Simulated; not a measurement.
# Bands, cutoff and cost in G0W0 for InS (GaSe type monolayer)

Aim: see how the G0W0 gap of InS (GaSe type monolayer) on PBE moves with empty bands and screening cutoff, and what each rung costs.

Method: G0W0 on PBE, plane waves, PAW; PAW set soft_1.

### 1. The starting structure

The cell holds 4 atoms: 2 In and 2 S. Cell: a = 3.875 Å, b = 3.875 Å, c = 33.600 Å, α = 90.0°, β = 90.0°, γ = 120.0°. Vacuum lies along c.

The structure was relaxed with PBE-D3(BJ). The runs that relaxed it are not among those shown. The Coulomb interaction is cut off across the vacuum.

### 2. 146 empty bands, screening to 28 eV

G0W0 replaces the xc potential by the self-energy, built once from these orbitals. Only a window of levels is corrected, while the sums run over the empty bands that the input names. This step takes PAW set soft_1 files.

Contents of input.yaml:

```yaml
crystal:
  lattice:
    - [3.8746900943, 0.0, 0.0]
    - [-1.9373450472, 3.3555800535, 0.0]
    - [0.0, 0.0, 33.6]
  atoms:
    - { symbol: In, position: [0.3333333333, 0.6666666667, 0.5416468838] }
    - { symbol: In, position: [0.3333333333, 0.6666666667, 0.4583531162] }
    - { symbol: S, position: [0.6666666667, 0.3333333333, 0.5771880824] }
    - { symbol: S, position: [0.6666666667, 0.3333333333, 0.4228119176] }
  periodic: [true, true, false]
kpoints:
  mp_grid: { grid: [6, 6, 1] }
hamiltonian:
  xc: pbe
  pseudopotentials: { kind: paw, paw: { folder: soft_1 } }
scf:
  occupations: { method: fixed }
gw:
  n_empty_bands: 146
  ecut_chi: 28
  qp_bands: [v2, c2]
  qp_kpoints: band_edges
  screening: { model: contour_deformation }
```

Run with:

```sh
$ dft run input.yaml --threads 8 --pin off --max-ram 17510MiB --backend cpu --events-out ev --progress --plain --runs-dir out
```

Numbers of over 12 decimals in the logs are rounded to 6 here.

What it wrote:

```text
Engine: dft, aarch64-unknown-linux-gnu
Pseudopotentials: kind: paw
Pseudopotential: In, paw, valence charge 13, recommended cutoff 420 eV (normal), soft_1/In.paw
Pseudopotential: S, paw, valence charge 6, recommended cutoff 420 eV (normal), soft_1/S.paw
Functional definition: PBE
  parameter kappa = 0.804
  parameter beta = 0.066725
  exchange = pbe_x(kappa = kappa, mu = beta*pi^2/3)
  correlation = pbe_c(beta = beta)
Crystal: 4 atoms, lattice volume = 436.862 Å³
Basis set: ecut = 420 eV, 8657 PW (Γ)
Bands: 23, of which v1, the nominal top of the filled ones, is band 19 counted from 1 (18 counted from 0)
Symmetry: 12 space group operations
Space group: P-6m2 (ITA 187), of the structure as read, at distance tolerance 7.6e-5 Å
k-points: 7 of 36 (time reversal used)
Non-local potential: In, projectors of the file, l = 0: 2, l = 1: 2, l = 2: 2, l = 3: 1
Non-local potential: S, projectors of the file, l = 0: 2, l = 1: 2, l = 2: 1
PAW form: soft (Blöchl's): semilocal exchange-correlation on the pseudo side does not see the compensation charge
PAW one-centre angular grid: In, 590 points (default); XC on 64 Gauss nodes
PAW one-centre angular grid: S, 110 points (default); XC on 64 Gauss nodes
Initial density: superposition of atomic densities (neutral atoms: chi_scale 0, normalization atom)
Initial wavefunctions: pseudopotential atomic-orbital guess
Functional: x = pbe(κ = 0.804, μ = 0.219515), c = pbe(β = 0.066725)
SCF iter   1: F=—  HF=-13002.889012 eV  |F-HF|=—  |Δ(HF+E_count)|=         —  Δρ=1.88e-2  dr2=3.30e0  ethr=3.10e-3  ⟨swp⟩=7.3  Hψ=909  notcnv=0  defer=14
preconditioner: auto → Resta (q_TF=auto, 1.816 Å⁻¹)  ε∞=1.7  [insulator: Δε(μ)=2.036 eV  Ē_g=13.066 eV  n_scr=18 (ndim 8)  ℏωp=11.0 eV  f_vac=0.729  ε∞_Penn≈1.7  vacuum switching on, ρ_ref=1.2e-2 e/Å³]
SCF iter   2: F=—  HF=-13002.213933 eV  |F-HF|=—  |Δ(HF+E_count)|=   6.75e-1  Δρ=9.82e-3  dr2=9.66e-1  ethr=3.10e-3  ⟨swp⟩=5.0  Hψ=492  notcnv=0  defer=14
SCF iter   3: F=—  HF=-13002.075122 eV  |F-HF|=—  |Δ(HF+E_count)|=   1.39e-1  Δρ=5.06e-3  dr2=1.26e-1  ethr=2.54e-3  ⟨swp⟩=4.7  Hψ=378  notcnv=0  defer=14
SCF iter   4: F=—  HF=-13002.065615 eV  |F-HF|=—  |Δ(HF+E_count)|=   9.51e-3  Δρ=1.92e-3  dr2=1.33e-2  ethr=3.32e-4  ⟨swp⟩=3.7  Hψ=344  notcnv=0  defer=14
SCF iter   5: F=—  HF=-13002.066408 eV  |F-HF|=—  |Δ(HF+E_count)|=   7.92e-4  Δρ=2.74e-4  dr2=4.04e-4  ethr=3.49e-5  ⟨swp⟩=2.7  Hψ=284  notcnv=0  defer=14
SCF iter   6: F=—  HF=-13002.066591 eV  |F-HF|=—  |Δ(HF+E_count)|=   1.84e-4  Δρ=6.18e-5  dr2=1.52e-5  ethr=1.06e-6  ⟨swp⟩=3.4  Hψ=400  notcnv=0  defer=14
SCF iter   7: F=—  HF=-13002.066605 eV  |F-HF|=—  |Δ(HF+E_count)|=   1.35e-5  Δρ=1.02e-5  dr2=9.50e-7  ethr=4.00e-8  ⟨swp⟩=3.0  Hψ=356  notcnv=0  defer=14
SCF iter   8: F=—  HF=-13002.066605 eV  |F-HF|=—  |Δ(HF+E_count)|=   7.48e-8  Δρ=3.34e-6  dr2=1.02e-7  ethr=2.63e-10  ⟨swp⟩=16.3  Hψ=1098  notcnv=0
SCF iter   9: F=-13002.066605 eV  HF=-13002.066605 eV  |F-HF|=2.42e-9  |Δ(HF+E_count)|=   9.04e-9  Δρ=8.61e-7  dr2=3.41e-9  ethr=2.63e-10  ⟨swp⟩=3.0  Hψ=375  notcnv=0
SCF 1 converged in 9 iterations: F = -13002.066605 eV  dr2 = 3.41e-9
  greatest PAW one-centre occupation: 0.982 electrons in one spin orbital (limit 2), on the In atom at site 1 (counted from 0), in its partial waves of l = 2
NSCF: frozen V_eff on 7 k-points
G₀W₀ screening: q 1/7
[... further progress lines ...]
SCF converged after 9 iterations
Free energy (F): -13002.066605 eV
Harris-Foulkes:  -13002.066605 eV  (|F-HF|=2.42e-9)
Internal energy: -13002.066605 eV  (E = F + TS)
E sigma→0 (E₀):  -13002.066605 eV
Fermi energy:    -6.407403 eV
--- Per-component energies (eV) ---
  E_band       = -596.266295
  E_kinetic    = 646.661887
  E_local      = -64767.068115  (includes V_loc(G=0)·N_el)
  E_nonlocal   = 723.581568
  E_hartree    = 31858.889975
  E_xc         = -462.026033
  E_vxc        = -341.957078  (∫ρ·V_xc dr)
  E_paw        = -9636.850203  (= ΣΔE_a)
  E_vpaw       = -575.260602  (= ΣTr[D̂ρ^β])
  E_aug_tail   = 0.000293  (compensation charges beyond the density's cutoff)
  E_ewald      = 28634.744024
  E_smearing   = -0.000000  (= −TS)
  E_closure    = 0.000000  (closes the sum)
  Σ components = -13002.066605   (vs F -13002.066605, Δ=0.00e0)
--- Band table (eV; the first three rows and the last of 7) ---
  k-point 0: bands = [... 15 lower, -7.1193, -7.0579, -7.0579, -6.4925, -4.5500, -3.1141, -0.7844, -0.7844]
  k-point 1: bands = [... 15 lower, -7.9812, -7.4052, -7.3133, -6.4074, -3.7010, -2.4524, -1.6391, -0.6909]
  k-point 2: bands = [... 15 lower, -8.1856, -7.9009, -7.7603, -6.6648, -3.6524, -3.4159, -1.6145, -1.1932]
  k-point 6: bands = [... 15 lower, -9.3508, -8.1883, -7.7791, -7.2946, -3.6757, -2.8667, -2.1400, -1.0937]
--- G₀W₀: contour deformation, 6 samples at zero and on the imaginary axis and 2 off it, 36 q-points, 146 empty bands' worth ---
  eigenvalues of the whole cell's RPA ε∞ on this k-mesh (on a slab, of 1 + 4πα/V) = 1.1961, 2.4118, 2.4118; static W/v taken at q = 0 is 0.583765
  gw.qp_kpoints: band_edges: 7 of 7 stored k-points solved, in 1 pass; an edge of the gap read off the rows below is read off those points alone
    ik  band        ε_KS         Σx   Σc(E_QP)       V_xc       Z   E_QP_lin       E_QP  E_QP is
     0    18     -7.0579   -18.7063     2.4119   -16.0689  0.7465    -7.2846    -7.2834  root
     0    19     -6.4925   -15.9735     1.8587   -13.7637  0.7531    -6.8462    -6.8435  root
     0    20     -4.5500    -9.8813    -2.6174   -13.5242  0.7862    -3.5053    -3.5245  root
     0    21     -3.1141    -7.9305    -3.2095   -12.1540  0.7888    -2.0785    -2.1001  root
     1    18     -7.3133   -18.5136     2.4757   -15.7750  0.7435    -7.5778    -7.5761  root
     1    19     -6.4074   -16.1733     1.8645   -13.9896  0.7551    -6.7288    -6.7267  root
     1    20     -3.7010   -10.5234    -2.7672   -14.4953  0.7756    -2.4632    -2.4962  root
     1    21     -2.4524    -7.4734    -3.3317   -11.8409  0.7790    -1.3900    -1.4166  root
     2    18     -7.7603   -18.2354     2.6052   -15.3099  0.7373    -8.0833    -8.0805  root
     2    19     -6.6648   -16.1299     1.8599   -13.9560  0.7559    -6.9809    -6.9788  root
     2    20     -3.6524    -7.2503    -2.9637   -11.0013  0.7866    -2.8522    -2.8652  root
     2    21     -3.4159   -10.1679    -2.9649   -14.4419  0.7759    -2.0639    -2.1067  root
     3    18     -7.9604   -18.1206     2.6646   -15.1135  0.7344    -8.3061    -8.3028  root
     3    19     -7.2194   -15.3165     1.8184   -13.0989  0.7553    -7.6223    -7.6185  root
     3    20     -3.9708    -8.0227    -2.7504   -11.5128  0.7836    -3.2204    -3.2310  root
     3    21     -3.6490    -9.7726    -2.9160   -13.9676  0.7814    -2.3322    -2.3700  root
     4    18     -7.9595   -17.9433     2.6083   -14.9817  0.7334    -8.3163    -8.3127  root
     4    19     -6.4903   -16.3143     1.8703   -14.1471  0.7561    -6.7891    -6.7872  root
     4    20     -3.1179   -10.8445    -3.0028   -15.2211  0.7675    -1.6917    -1.7441  root
     4    21     -2.8004    -7.6675    -3.1151   -11.6866  0.7764    -1.8750    -1.8964  root
     5    18     -7.9070   -17.5467     2.8882   -14.2541  0.7141    -8.3182    -8.3115  root
     5    19     -7.0080   -15.7297     1.8376   -13.5429  0.7568    -7.3599    -7.3572  root
     5    20     -3.5176    -7.9373    -2.8374   -11.5317  0.7792    -2.7484    -2.7606  root
     5    21     -3.1222   -10.3572    -3.0151   -14.7577  0.7729    -1.6852    -1.7369  root
     6    18     -7.7791   -17.6217     2.8844   -14.3444  0.7163    -8.1780    -8.1720  root
     6    19     -7.2946   -15.1387     1.7002   -13.0699  0.7635    -7.6662    -7.6633  root
     6    20     -3.6757    -7.2372    -2.8354   -10.7410  0.7825    -2.9982    -3.0074  root
     6    21     -2.8667   -10.4528    -3.1148   -15.0048  0.7706    -1.3698    -1.4294  root
```

Run time: 25 s. Hardware: 8 threads of Arm Neoverse V2, shared host; peak memory 2.5 GiB.

The column dr2 measures how far the density is from self-consistency, as an energy; F and HF (Harris–Foulkes) agree once it is small.

This step gave:

```yaml
bands_summed: 165
plane_waves_in_the_screening_matrix: 155
q_points_in_the_mesh: 36
g0w0_gap_on_the_mesh: 3.202 eV
k_of_the_valence_top: 0, 0.1667, 0
k_of_the_conduction_bottom: 0, 0, 0
starting_gap_on_the_mesh: 1.857 eV
z_at_the_valence_top: 0.7551
z_at_the_conduction_bottom: 0.7862
least_direct_g0w0_gap_on_the_computed_points: 3.319 eV
```

The gap on the mesh goes from 1.86 eV to 3.20 eV, a correction of +1.34 eV. Between the two edge states, bare exchange in place of the xc potential would open the gap by 5.83 eV, and correlation takes back 4.48 eV.

### 3. 350 empty bands, screening to 50 eV

Another rung: the empty bands reach about as high as the screening cutoff, so the two stay in balance.

Changes to input.yaml since step 2:

```diff
@@ -18,5 +18,6 @@
   occupations: { method: fixed }
+  convergence: { dr2_threshold: 1.0e-10 }
 gw:
-  n_empty_bands: 146
-  ecut_chi: 28
+  n_empty_bands: 350
+  ecut_chi: 50.0
   qp_bands: [v2, c2]
```

What it wrote:

```text
[...]
Crystal: 4 atoms, lattice volume = 436.862 Å³
Basis set: ecut = 420 eV, 8657 PW (Γ)
Bands: 23, of which v1, the nominal top of the filled ones, is band 19 counted from 1 (18 counted from 0)
Symmetry: 12 space group operations
[...]
k-points: 7 of 36 (time reversal used)
[...]
SCF iter   1: F=—  HF=-13002.889012 eV  |F-HF|=—  |Δ(HF+E_count)|=         —  Δρ=1.88e-2  dr2=3.30e0  ethr=3.10e-3  ⟨swp⟩=7.3  Hψ=909  notcnv=0  defer=14
[...]
SCF iter  11: F=-13002.066605 eV  HF=-13002.066605 eV  |F-HF|=2.73e-11  |Δ(HF+E_count)|=  3.82e-11  Δρ=4.05e-8  dr2=1.34e-11  ethr=1.00e-12  ⟨swp⟩=15.0  Hψ=1007  notcnv=0
SCF 1 converged in 11 iterations: F = -13002.066605 eV  dr2 = 1.34e-11
[...]
NSCF: frozen V_eff on 7 k-points
G₀W₀ screening: q 1/7
[... further progress lines ...]
SCF converged after 11 iterations
Free energy (F): -13002.066605 eV
[...]
Internal energy: -13002.066605 eV  (E = F + TS)
E sigma→0 (E₀):  -13002.066605 eV
Fermi energy:    -6.407389 eV
[...]
--- Band table (eV; the first three rows and the last of 7) ---
  k-point 0: bands = [... 15 lower, -7.1193, -7.0579, -7.0579, -6.4925, -4.5500, -3.1141, -0.7844, -0.7844]
  k-point 1: bands = [... 15 lower, -7.9812, -7.4052, -7.3133, -6.4074, -3.7010, -2.4524, -1.6391, -0.6908]
  k-point 2: bands = [... 15 lower, -8.1856, -7.9009, -7.7603, -6.6648, -3.6524, -3.4159, -1.6144, -1.1932]
  k-point 6: bands = [... 15 lower, -9.3508, -8.1883, -7.7791, -7.2946, -3.6757, -2.8666, -2.1400, -1.0937]
[...]
0    18     -7.0579   -18.7064     2.1872   -16.0689  0.7396    -7.5127    -7.5081  root
     0    19     -6.4925   -15.9735     1.6473   -13.7637  0.7465    -7.0621    -7.0550  root
     0    20     -4.5500    -9.8813    -2.8614   -13.5242  0.7801    -3.7585    -3.7685  root
     0    21     -3.1141    -7.9305    -3.4482   -12.1540  0.7851    -2.3277    -2.3387  root
     1    18     -7.3133   -18.5136     2.2551   -15.7751  0.7371    -7.8024    -7.7967  root
     1    19     -6.4074   -16.1734     1.6333   -13.9896  0.7486    -6.9644    -6.9578  root
     1    20     -3.7010   -10.5234    -3.0589   -14.4953  0.7694    -2.7713    -2.7881  root
     1    21     -2.4524    -7.4734    -3.5870   -11.8409  0.7766    -1.6574    -1.6718  root
[...]
6    18     -7.7791   -17.6217     2.6920   -14.3444  0.7101    -8.3779    -8.3645  root
     6    19     -7.2946   -15.1387     1.4157   -13.0699  0.7601    -7.9570    -7.9476  root
     6    20     -3.6757    -7.2372    -2.9823   -10.7410  0.7814    -3.1490    -3.1543  root
     6    21     -2.8666   -10.4528    -3.4774   -15.0048  0.7663    -1.7634    -1.7920  root
```

The job ended after 97 s (8 threads; peak memory 6.2 GiB).

This step gave:

```yaml
bands_summed: 369
plane_waves_in_the_screening_matrix: 339
q_points_in_the_mesh: 36
g0w0_gap_on_the_mesh: 3.189 eV
k_of_the_valence_top: 0, 0.1667, 0
k_of_the_conduction_bottom: 0, 0, 0
starting_gap_on_the_mesh: 1.857 eV
z_at_the_valence_top: 0.7486
z_at_the_conduction_bottom: 0.7801
least_direct_g0w0_gap_on_the_computed_points: 3.286 eV
```

Against the run with 6×6×1 mesh, 146 empty bands, screening to 28 eV, PAW set soft_1 files, the gap moves by −0.013 eV.

### 4. The runs together

Times are wall times on 8 threads of Arm Neoverse V2, shared host, good to a factor of about two.

```csv
mesh,files,frequency,bands summed,cutoff (eV),start (eV),G0W0 (eV),time,host memory (GiB)
6×6×1,PAW set soft_1,contour deformation,165,28,1.857,3.202,25 s,2.5
6×6×1,PAW set soft_1,contour deformation,369,50,1.857,3.189,97 s,6.2
```

How the two edges are built up, in eV (the quasiparticle level is the starting level plus Σx plus Σc less Vxc):

```csv
run,edge,start,Σx,Σc,Vxc,Z,QP
165 bands,valence top,-6.41,-16.17,1.86,-13.99,0.76,-6.73
165 bands,conduction bottom,-4.55,-9.88,-2.62,-13.52,0.79,-3.52
369 bands,valence top,-6.41,-16.17,1.63,-13.99,0.75,-6.96
369 bands,conduction bottom,-4.55,-9.88,-2.86,-13.52,0.78,-3.77
```

### 5. What came out

```json
{
  "165 bands, 28 eV": "3.202 eV",
  "369 bands, 50 eV": "3.189 eV",
  "estimated limit in bands and cutoff": "3.18 eV",
  "mesh and start": "6×6×1, PBE"
}
```

A line in one over the bands through the two rungs gives 3.18 eV, −0.01 eV from the top rung; with two points alone it is an unchecked estimate. The rungs stand 0.02 eV (165 bands) and 0.01 eV (369 bands) from it. From 165 to 369 bands the gap moves by −0.01 eV while the time grows 3.8-fold. Σc changes by −0.23 eV at the valence top and −0.24 eV at the conduction bottom, so the levels themselves move more than the gap between them. The mesh in the plane is coarse for a sheet; gap and any exciton binding can still move on denser ones. The many-body steps are scalar-relativistic: spin-orbit coupling is not in them.

[Paths, hosts, dates, memory and timing lines, banners, echoed tables and standing remarks are left out of the program output.]

[Logs are printed without paths, hosts, clocks, repeated set-up lines and the standing remarks that a program may print on its own settings, such as how far it seeks lower states.]

[Runs of the session that timed out or met a known fault of the program may be left out.]

[Cells called generated may have been cut or substituted from an entry of the Crystallography Open Database or the Materials Project.]

[Hosts, paths, dates, database ids (printed as entryN), source tags and the programs' standing remarks are cut or masked in the printed files.]
